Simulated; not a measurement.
**Stack of 1T-PtSSe under 1T-ZnBr2, shifted by a third of the diagonal in a perpendicular field**

What dipole does a perpendicular field induce in the stack of 1T-PtSSe under 1T-ZnBr2, shifted by a third of the diagonal, and does the gap follow? A positive field points along +c.

Program: an electronic-structure code. Level of theory: plane-wave DFT, PBE-D3(BJ), built-in PAW. Results are calculated unless marked as measured.

### 1. The structure

The cell holds 6 atoms: 1 Se, 1 Pt, 1 S, 2 Br and 1 Zn. Cell: a = 3.487 Å, b = 3.487 Å, c = 47.049 Å, α = 90.0°, β = 90.0°, γ = 120.0°. Regions: layer 1: 1T-PtSSe, 3 atoms (1 Se, 1 Pt and 1 S); layer 2: 1T-ZnBr2, 3 atoms (2 Br and 1 Zn). Vacuum lies along c.

As a file:

```cif
data_structure
_symmetry_space_group_name_H-M 'P 1'
_symmetry_Int_Tables_number 1
_cell_length_a 3.4873
_cell_length_b 3.4873
_cell_length_c 47.0490
_cell_angle_alpha 90.000
_cell_angle_beta 90.000
_cell_angle_gamma 120.000
_cell_volume 495.52
loop_
_atom_site_label
_atom_site_type_symbol
_atom_site_fract_x
_atom_site_fract_y
_atom_site_fract_z
_atom_site_occupancy
Se1 Se 0.66667 0.33333 0.41446 1
Pt2 Pt 0.00000 0.00000 0.44056 1
S3 S 0.33333 0.66667 0.45957 1
Br4 Br 0.00000 0.00000 0.52546 1
Zn5 Zn 0.33333 0.66667 0.55550 1
Br6 Br 0.66667 0.33333 0.58554 1
```

### 2. Relaxing the slab

The starting cell is a guess, so the in-plane lattice and the atoms are relaxed first, with the slab cut off from its images along the normal.

input.yaml

```yaml
crystal:
  lattice:
    - [3.487297, 0.0, 0.0]
    - [-1.7436485, 3.0200877925, 0.0]
    - [0.0, 0.0, 47.0490404153]
  atoms:
    - { symbol: Se, position: [0.6666666667, 0.3333333333, 0.4144611628] }
    - { symbol: Pt, position: [0.0, 0.0, 0.4405611735] }
    - { symbol: S, position: [0.3333333333, 0.6666666667, 0.4595717034] }
    - { symbol: Br, position: [0.0, 0.0, 0.525460401] }
    - { symbol: Zn, position: [0.3333333333, 0.6666666667, 0.5554996191] }
    - { symbol: Br, position: [0.6666666667, 0.3333333333, 0.5855388372] }
  periodic: [true, true, false]
kpoints:
  mp_grid: { grid: [12, 12, 1] }
hamiltonian:
  xc: pbe
  dispersion: d3bj
scf:
  occupations: { method: fermi_dirac, width: 0.05 }
  convergence: { dr2_threshold: 1.0e-09 }
relax:
  f_tol: 0.004
  max_steps: 90
  cell: {}
output:
  write_potential: true
  write_density: true
  volumetric_format: npy
```

On the command line:

```console
$ dft run input.yaml --threads 4 --pin off --max-ram 8192MiB --backend cpu --events-out ev --progress --plain --runs-dir out
```

Numbers of over 12 decimals in the logs are rounded to 6 here.

The program printed:

```text
Warning: relax.cell: scf.convergence.dr2_threshold = 1e-9 eV is looser than the 1.84180231914e-10 eV advised for a relaxation that steers and ends on the stress (1e-10 eV for each atom of the cell: 6, times the square of relax.cell.stress_2d_tol = 0.05 N/m over 18.0 Å (the atoms' height at the walk's start and 5 Å past either face), 2.770e-2 GPa, over a crystal's default 0.05). What an SCF threshold leaves in a stress goes as its square root, and in the free energy as the threshold itself, and one threshold admits the most on a small cell: [figures from the program's tests cut] Set scf.convergence.dr2_threshold to 1.84180231914e-10 eV or tighter. [rest of the remark cut]
Engine: dft, aarch64-unknown-linux-gnu
Pseudopotentials: kind: paw
Pseudopotential: Se, paw, valence charge 16, recommended cutoff 420 eV (normal), Se.paw
Pseudopotential: Pt, paw, valence charge 18, recommended cutoff 420 eV (normal), Pt.paw
Pseudopotential: S, paw, valence charge 6, recommended cutoff 420 eV (normal), S.paw
Pseudopotential: Br, paw, valence charge 7, recommended cutoff 420 eV (normal), Br.paw
Pseudopotential: Zn, paw, valence charge 12, recommended cutoff 420 eV (normal), Zn.paw
Functional definition: PBE
  parameter kappa = 0.804
  parameter beta = 0.066725
  exchange = pbe_x(kappa = kappa, mu = beta*pi^2/3)
  correlation = pbe_c(beta = beta)
Crystal: 6 atoms, lattice volume = 495.518 Å³
Basis set: ecut = 420 eV, 9643 PW (Γ), exchange–correlation on 48×48×640 points (8 copies of the dense FFT grid, shifted against one another)
Bands: 40, of which v1, the nominal top of the filled ones, is band 33 counted from 1 (32 counted from 0)
Symmetry: 6 space group operations
Space group: P3m1 (ITA 156), of the structure as read, at distance tolerance 7.9e-5 Å
k-points: 19 of 144 (time reversal used)
Non-local potential: Se, projectors of the file, l = 0: 2, l = 1: 2, l = 2: 3, l = 3: 1
Non-local potential: Pt, projectors of the file, l = 0: 3, l = 1: 2, l = 2: 2, l = 3: 1
Non-local potential: S, projectors of the file, l = 0: 2, l = 1: 2, l = 2: 2
Non-local potential: Br, projectors of the file, l = 0: 2, l = 1: 2, l = 2: 2
Non-local potential: Zn, projectors of the file, l = 0: 2, l = 1: 2, l = 2: 3, l = 3: 1
PAW form: soft (Blöchl's): semilocal exchange-correlation on the pseudo side does not see the compensation charge
PAW one-centre angular grid: Se, 590 points (default); XC on 64 Gauss nodes
PAW one-centre angular grid: Pt, 590 points (default); XC on 64 Gauss nodes
PAW one-centre angular grid: S, 110 points (default); XC on 64 Gauss nodes
PAW one-centre angular grid: Br, 110 points (default); XC on 64 Gauss nodes
PAW one-centre angular grid: Zn, 590 points (default); XC on 64 Gauss nodes
Initial density: superposition of atomic densities (neutral atoms: chi_scale 0, normalization atom), corrected by the library's trained network
Initial wavefunctions: pseudopotential atomic-orbital guess
Functional: x = pbe(κ = 0.804, μ = 0.219515), c = pbe(β = 0.066725)
SCF iter   1: F=—  HF=-27782.700850 eV  |F-HF|=—  |Δ(HF+E_count)|=         —  Δρ=2.01e-3  dr2=6.20e-2  ethr=1.77e-3  ⟨swp⟩=19.6  Hψ=6531  notcnv=0  defer=10
preconditioner: auto → Resta (q_TF=auto, 1.950 Å⁻¹)  ε∞=2.1  [insulator: Δε(μ)=1.225 eV  Ē_g=11.050 eV  σ=0.050 eV  W_gap=1.00  n_scr=28 (ndim 8)  ℏωp=11.6 eV  f_vac=0.749  D(μ)=0.00/eV (n_scr^D=0)  ε∞_Penn≈2.1  vacuum switching on, ρ_ref=8.9e-3 e/Å³]
SCF iter   2: F=—  HF=-27782.699920 eV  |F-HF|=—  |Δ(HF+E_count)|=   9.31e-4  Δρ=1.50e-3  dr2=6.51e-2  ethr=9.39e-5  ⟨swp⟩=4.3  Hψ=2136  notcnv=0  defer=32
SCF iter   3: F=—  HF=-27782.693639 eV  |F-HF|=—  |Δ(HF+E_count)|=   6.28e-3  Δρ=6.34e-4  dr2=8.14e-3  ethr=9.39e-5  ⟨swp⟩=3.5  Hψ=1284  notcnv=0  defer=32
SCF iter   4: F=—  HF=-27782.693260 eV  |F-HF|=—  |Δ(HF+E_count)|=   3.78e-4  Δρ=3.06e-4  dr2=6.21e-4  ethr=1.23e-5  ⟨swp⟩=2.8  Hψ=1442  notcnv=0  defer=31
SCF iter   5: F=—  HF=-27782.693296 eV  |F-HF|=—  |Δ(HF+E_count)|=   3.59e-5  Δρ=1.10e-4  dr2=4.66e-5  ethr=9.40e-7  ⟨swp⟩=3.2  Hψ=1619  notcnv=0  defer=31
SCF iter   6: F=—  HF=-27782.693344 eV  |F-HF|=—  |Δ(HF+E_count)|=   4.82e-5  Δρ=2.96e-5  dr2=5.16e-6  ethr=7.07e-8  ⟨swp⟩=3.3  Hψ=1823  notcnv=0  defer=31
SCF iter   7: F=—  HF=-27782.693453 eV  |F-HF|=—  |Δ(HF+E_count)|=   1.09e-4  Δρ=1.06e-5  dr2=6.06e-7  ethr=7.81e-9  ⟨swp⟩=3.1  Hψ=1558  notcnv=0  defer=31
SCF iter   8: F=—  HF=-27782.693454 eV  |F-HF|=—  |Δ(HF+E_count)|=   3.95e-7  Δρ=6.51e-6  dr2=1.87e-7  ethr=9.18e-10  ⟨swp⟩=3.3  Hψ=1632  notcnv=0  defer=31
SCF iter   9: F=—  HF=-27782.693454 eV  |F-HF|=—  |Δ(HF+E_count)|=   5.21e-9  Δρ=1.32e-6  dr2=7.26e-9  ethr=2.83e-10  ⟨swp⟩=3.0  Hψ=1424  notcnv=0  defer=31
SCF iter  10: F=-27782.693454 eV  HF=-27782.693454 eV  |F-HF|=5.85e-9  |Δ(HF+E_count)|=   2.10e-8  Δρ=4.98e-7  dr2=8.20e-10  ethr=1.52e-12  ⟨swp⟩=14.3  Hψ=7459  notcnv=0
SCF 1 converged in 10 iterations: F = -27782.693454 eV  dr2 = 8.20e-10
  greatest PAW one-centre occupation: 1.000 electrons in one spin orbital (limit 2), on the Pt atom at site 1 (counted from 0), in its partial waves of l = 0
relax step   1: F+E_penalty+E_count = -27782.69345382 eV  Δ(F+E_penalty+E_count) = +0.000e0 eV  max|allowed force component| = 5.885e0 eV/Å  Δτ_max = 0.0000 Å  P = +32.077 N/m  Ω = 495.518 Å³  fix = [c, alpha, beta]  reactions: c +0.000 N/m  (10 SCF iters, accepted)
Crystal: 6 atoms, lattice volume = 510.363 Å³
Basis set: ecut = 420 eV, 9895 PW (Γ), exchange–correlation on 48×48×640 points (8 copies of the dense FFT grid, shifted against one another)
Initial density: handed on by an earlier stage of this run
Initial wavefunctions: those handed on with the density
iter 1 solved again at ethr=3.05e-4 eV; its pass at ethr=3.10e-3 eV (dr2=2.01e-1 eV) is discarded
SCF iter   1: F=—  HF=-27784.436549 eV  |F-HF|=—  |Δ(HF+E_count)|=         —  Δρ=5.99e-3  dr2=2.02e-1  ethr=3.05e-4  ⟨swp⟩=4.0  Hψ=5358  notcnv=0
preconditioner: auto → Resta (q_TF=auto, 1.940 Å⁻¹)  ε∞=2.2  [insulator: Δε(μ)=1.150 eV  Ē_g=10.428 eV  σ=0.050 eV  W_gap=1.00  n_scr=28 (ndim 8)  ℏωp=11.4 eV  f_vac=0.744  D(μ)=0.00/eV (n_scr^D=0)  ε∞_Penn≈2.2  vacuum switching on, ρ_ref=7.9e-3 e/Å³]
SCF iter   2: F=—  HF=-27784.435928 eV  |F-HF|=—  |Δ(HF+E_count)|=   6.21e-4  Δρ=4.08e-3  dr2=3.41e-1  ethr=3.05e-4  ⟨swp⟩=4.6  Hψ=1948  notcnv=0  defer=18
SCF iter   3: F=—  HF=-27784.410691 eV  |F-HF|=—  |Δ(HF+E_count)|=   2.52e-2  Δρ=2.62e-3  dr2=6.97e-2  ethr=3.05e-4  ⟨swp⟩=4.5  Hψ=1550  notcnv=0  defer=35
[...]
relax step   8: F+E_penalty+E_count = -27784.75498546 eV  Δ(F+E_penalty+E_count) = -3.446e-5 eV  max|allowed force component| = 2.610e-3 eV/Å  Δτ_max = 0.0024 Å  P = -0.001 N/m  Ω = 548.647 Å³  energy of the carried Pulay correction = -4.402e-3 eV  fix = [c, alpha, beta]  reactions: c -0.000 N/m  (9 SCF iters, accepted)
[...]
relax step   9: F+E_penalty+E_count = -27784.75499493 eV  Δ(F+E_penalty+E_count) = -9.477e-6 eV  max|allowed force component| = 8.956e-4 eV/Å  Δτ_max = 0.0045 Å  P = -0.003 N/m  Ω = 548.703 Å³  energy of the carried Pulay correction = -4.407e-3 eV  fix = [c, alpha, beta]  reactions: c -0.000 N/m  (8 SCF iters, accepted)
Basis set: ecut = 420 eV, 10669 PW (Γ), exchange–correlation on 50×50×640 points (8 copies of the dense FFT grid, shifted against one another)
Initial wavefunctions: pseudopotential atomic-orbital guess (no wavefunctions were taken with the density)
iter 1 solved again at ethr=1.08e-6 eV; its pass at ethr=3.10e-3 eV (dr2=7.16e-4 eV) is discarded
SCF iter   1: F=—  HF=-27784.742639 eV  |F-HF|=—  |Δ(HF+E_count)|=         —  Δρ=3.58e-4  dr2=2.31e-5  ethr=1.08e-6  ⟨swp⟩=4.7  Hψ=8672  notcnv=0
preconditioner: auto → Resta (q_TF=auto, 1.917 Å⁻¹)  ε∞=2.2  [insulator: Δε(μ)=1.399 eV  Ē_g=9.992 eV  σ=0.050 eV  W_gap=1.00  n_scr=28 (ndim 8)  ℏωp=11.0 eV  f_vac=0.739  D(μ)=0.00/eV (n_scr^D=0)  ε∞_Penn≈2.2  vacuum switching on, ρ_ref=7.2e-3 e/Å³]
SCF iter   2: F=—  HF=-27784.753231 eV  |F-HF|=—  |Δ(HF+E_count)|=   1.06e-2  Δρ=1.87e-4  dr2=1.39e-5  ethr=3.50e-8  ⟨swp⟩=3.5  Hψ=1865  notcnv=0
SCF iter   3: F=—  HF=-27784.757279 eV  |F-HF|=—  |Δ(HF+E_count)|=   4.05e-3  Δρ=7.02e-5  dr2=3.21e-6  ethr=2.10e-8  ⟨swp⟩=2.5  Hψ=1410  notcnv=0  defer=2
SCF iter   4: F=—  HF=-27784.758413 eV  |F-HF|=—  |Δ(HF+E_count)|=   1.13e-3  Δρ=1.64e-5  dr2=7.84e-6  ethr=4.86e-9  ⟨swp⟩=3.2  Hψ=1731  notcnv=0  defer=3
SCF iter   5: F=—  HF=-27784.758440 eV  |F-HF|=—  |Δ(HF+E_count)|=   2.61e-5  Δρ=7.19e-6  dr2=4.16e-7  ethr=4.86e-9  ⟨swp⟩=2.0  Hψ=949  notcnv=0  defer=4
SCF iter   6: F=—  HF=-27784.758455 eV  |F-HF|=—  |Δ(HF+E_count)|=   1.60e-5  Δρ=3.46e-6  dr2=7.32e-8  ethr=6.30e-10  ⟨swp⟩=2.4  Hψ=1124  notcnv=0  defer=4
SCF iter   7: F=—  HF=-27784.758459 eV  |F-HF|=—  |Δ(HF+E_count)|=   4.01e-6  Δρ=1.50e-6  dr2=1.06e-8  ethr=1.11e-10  ⟨swp⟩=2.5  Hψ=1271  notcnv=0  defer=4
SCF iter   8: F=—  HF=-27784.758461 eV  |F-HF|=—  |Δ(HF+E_count)|=   1.20e-6  Δρ=7.08e-7  dr2=1.01e-9  ethr=1.52e-12  ⟨swp⟩=19.4  Hψ=7588  notcnv=0
iter 9 met the thresholds in force, and the SCF goes on: an eigenvalue changes by 1.90 meV, over its tolerance of 1.07 meV (output.eigenvalues, Limitations)
SCF iter   9: F=-27784.758462 eV  HF=-27784.758462 eV  |F-HF|=4.18e-8  |Δ(HF+E_count)|=   8.83e-7  Δρ=1.14e-7  dr2=1.20e-10  ethr=1.52e-12  ⟨swp⟩=15.1  Hψ=5873  notcnv=0
iter 10 met the thresholds in force, and the SCF goes on: an eigenvalue changes by 2.88 meV, over its tolerance of 1.03 meV (output.eigenvalues, Limitations)
SCF iter  10: F=-27784.758462 eV  HF=-27784.758462 eV  |F-HF|=2.47e-9  |Δ(HF+E_count)|=   3.96e-8  Δρ=4.55e-8  dr2=2.32e-11  ethr=1.00e-12  ⟨swp⟩=9.8  Hψ=5083  notcnv=0
Mixer restart at iter 10: flushing history
SCF iter  11: F=-27784.758462 eV  HF=-27784.758462 eV  |F-HF|=7.89e-10  |Δ(HF+E_count)|=   2.64e-9  Δρ=1.20e-7  dr2=7.18e-10  ethr=1.00e-12  ⟨swp⟩=8.9  Hψ=5205  notcnv=0
SCF 10 converged in 11 iterations: F = -27784.758462 eV  dr2 = 7.18e-10
relax step  10: F+E_penalty+E_count = -27784.75846159 eV  Δ(F+E_penalty+E_count) = -3.467e-3 eV  max|allowed force component| = 2.055e-3 eV/Å  Δτ_max = 0.0000 Å  P = -0.011 N/m  Ω = 548.703 Å³  fix = [c, alpha, beta]  reactions: c -0.000 N/m  stress off target by 1.13e-2 N/m on what of the cell is left free  SCF on the basis re-selected at this cell (its energy is not comparable with the rows above)  (11 SCF iters)
basis re-selected at this cell: Δ(F+E_penalty+E_count) = -3.467e-3 eV, ΔP = -0.009 N/m vs the last step (what re-selecting the basis moved, of the pressure what is left beyond the Pulay correction that the steps carried, after the strain that the cell walked since its last selection, with what the two solves' SCF thresholds leave and, on support functions, any second-order correction that the steps lacked; it is no measure of the basis error at this ecutwfc). The dense FFT grid was sized anew with the basis: this SCF ran on 25×25×320 points, the steps before it on 24×24×320, so part of this shift can come from that change (see relax.cell in the input reference). [rest of the remark cut]
SCF converged after 11 iterations
an eigenvalue changed by more than its tolerance at an iteration that met the thresholds in force, so the SCF went on 2 times, its first undamped step at iteration 10: the last check found none over its tolerance
Free energy (F): -27784.758462 eV
Harris-Foulkes:  -27784.758462 eV  (|F-HF|=7.89e-10)
Internal energy: -27784.758461 eV  (E = F + TS)
E sigma→0 (E₀):  -27784.758461 eV
Entropy (-TS):   -0.000000 eV (-0.000 meV/atom)
Fermi energy:    -5.040289 eV
--- Per-component energies (eV) ---
  E_band       = -1629.578067
  E_kinetic    = 1258.716368
  E_local      = -284331.464225  (includes V_loc(G=0)·N_el)
  E_nonlocal   = 391.458180
  E_hartree    = 141149.833198
  E_xc         = -1127.266799
  E_vxc        = -745.071533  (∫ρ·V_xc dr)
  E_paw        = -18291.411339  (= ΣΔE_a)
  E_vpaw       = -502.876061  (= ΣTr[D̂ρ^β])
  E_aug_tail   = -0.000745  (compensation charges beyond the density's cutoff)
  E_ewald      = 133167.130486
  E_disp       = -1.753587  (pairwise vdW)
  E_smearing   = -0.000000  (= −TS)
  E_closure    = 0.000000  (closes the sum)
  Σ components = -27784.758462   (vs F -27784.758462, Δ=0.00e0)
--- Forces (eV/Å), atoms counted from 1 ---
  atom   1  Se     0.00000000     0.00000000     0.00137902
  atom   2  Pt    -0.00000000    -0.00000000    -0.00004387
  atom   3  S     -0.00000000    -0.00000000    -0.00146027
  atom   4  Br    -0.00000000    -0.00000000     0.00205418
  atom   5  Zn     0.00000000     0.00000000    -0.00017657
  atom   6  Br     0.00000000     0.00000000    -0.00175468
  max |Σ_I F_I| component: 2.19e-6 eV/Å
--- 2D stress c σ (N/m, compression-positive) ---
       -0.011299       0.000000       0.000000
        0.000000      -0.011299       0.000000
        0.000000       0.000000      -0.000000
  P = ½ c Tr σ = -0.0113 N/m
--- Band table (eV; the first three rows and the last of 19) ---
  k-point 0: bands = [... 29 lower, -6.5524, -6.2638, -6.1147, -6.1147, -2.8864, -2.8864, -2.7077, -1.0864, ... 3 higher]
  k-point 1: bands = [... 29 lower, -6.5481, -6.3497, -6.0951, -5.8857, -3.3445, -3.0009, -2.4402, -0.9049, ... 3 higher]
  k-point 2: bands = [... 29 lower, -6.5855, -6.2984, -6.1277, -5.7619, -4.1120, -3.2109, -2.0437, -0.4882, ... 3 higher]
  k-point 18: bands = [... 29 lower, -7.3560, -7.2591, -6.9459, -6.6915, -4.2610, -3.7826, -2.2979, 0.4166, ... 3 higher]
  the weakly bound empty levels are not read free of the cell's end (no_gap_told)
--- Relaxed structure (9 steps of the walk, 8 accepted, 1 SCFs on fresh bases) ---
  F+E_penalty+E_count = -27784.75846159 eV   max|allowed force component| = 2.055e-3 eV/Å   (the final SCF, on the basis selected at the relaxed cell)
  cell:  # Å, volume = 548.7032 Å³
    - [3.669679, 0, 0]
    - [-1.834839, 3.178035, 0]
    - [0, 0, 47.0490404153]
  atoms:
    - { symbol: Se, position: [0.666667, 0.333333, 0.408226] }
    - { symbol: Pt, position: [-4.187000360674928e-18, 0, 0.436368] }
    - { symbol: S, position: [0.333333, 0.666667, 0.461647] }
    - { symbol: Br, position: [6.057650012120449e-19, 0, 0.526067] }
    - { symbol: Zn, position: [0.333333, 0.666667, 0.558244] }
    - { symbol: Br, position: [0.666667, 0.333333, 0.590541] }
```

Run time: 3.9 min. Hardware: 4 threads of Arm Neoverse N1, shared host; peak memory 1.1 GiB.

Step by step:

```csv
step,energy less that of the first step (eV),largest force component (eV/Å),volume (Å³)
1,0.0000,5.8851,495.52
2,-1.7110,1.5114,510.36
3,-2.0218,0.4637,535.05
4,-2.0506,0.1676,549.04
5,-2.0610,0.0340,549.30
6,-2.0615,0.0167,548.69
7,-2.0615,0.0487,548.59
8,-2.0615,0.0026,548.65
9,-2.0615,0.0009,548.70
10*,-2.0650,0.0021,548.70
```

Relaxation steps marked * repeat the geometry before them on a plane-wave basis chosen anew for their cell, so energy and pressure can jump there. Relaxation step 7 was tried and not accepted.

Forces are held to the 6 operations that the run works with; a distortion that breaks them can't arise in this run.

| cell as run | before | after | change |
| --- | --- | --- | --- |
| a (Å) | 3.487 | 3.670 | +5.2 % |
| b (Å) | 3.487 | 3.670 | +5.2 % |

The atoms that moved most (Å, along periodic axes as changes of fractional coordinates times the final cell, across vacuum about the mean position):

```csv
atom,dx,dy,dz,length
Se1,0.000,0.000,-0.293,0.293
Br6,0.000,0.000,0.235,0.235
Pt2,0.000,0.000,-0.197,0.197
Zn5,0.000,0.000,0.129,0.129
S3,0.000,0.000,0.098,0.098
Br4,0.000,0.000,0.029,0.029
```

Final coordinates:

```cif
data_structure
_symmetry_space_group_name_H-M 'P 1'
_symmetry_Int_Tables_number 1
_cell_length_a 3.6697
_cell_length_b 3.6697
_cell_length_c 47.0490
_cell_angle_alpha 90.000
_cell_angle_beta 90.000
_cell_angle_gamma 120.000
_cell_volume 548.70
loop_
_atom_site_label
_atom_site_type_symbol
_atom_site_fract_x
_atom_site_fract_y
_atom_site_fract_z
_atom_site_occupancy
Se1 Se 0.66667 0.33333 0.40823 1
Pt2 Pt 0.00000 0.00000 0.43637 1
S3 S 0.33333 0.66667 0.46165 1
Br4 Br 0.00000 0.00000 0.52607 1
Zn5 Zn 0.33333 0.66667 0.55824 1
Br6 Br 0.66667 0.33333 0.59054 1
```

The lattice constant a goes from 3.487 to 3.670 Å.

(Part 1 of 2 ends here.)

[Logs are printed without paths, hosts, clocks, repeated set-up lines and the standing remarks that a program may print on its own settings, such as how far it seeks lower states.]

[Hosts, paths, dates, database ids (printed as entryN), source tags and the programs' standing remarks are cut or masked in the printed files.]

[Maps of the electrostatic potential energy from the program leave out the sawtooth potential of an applied field or a dipole correction, so their vacuum need not be flat; planar profiles and work functions include it.]
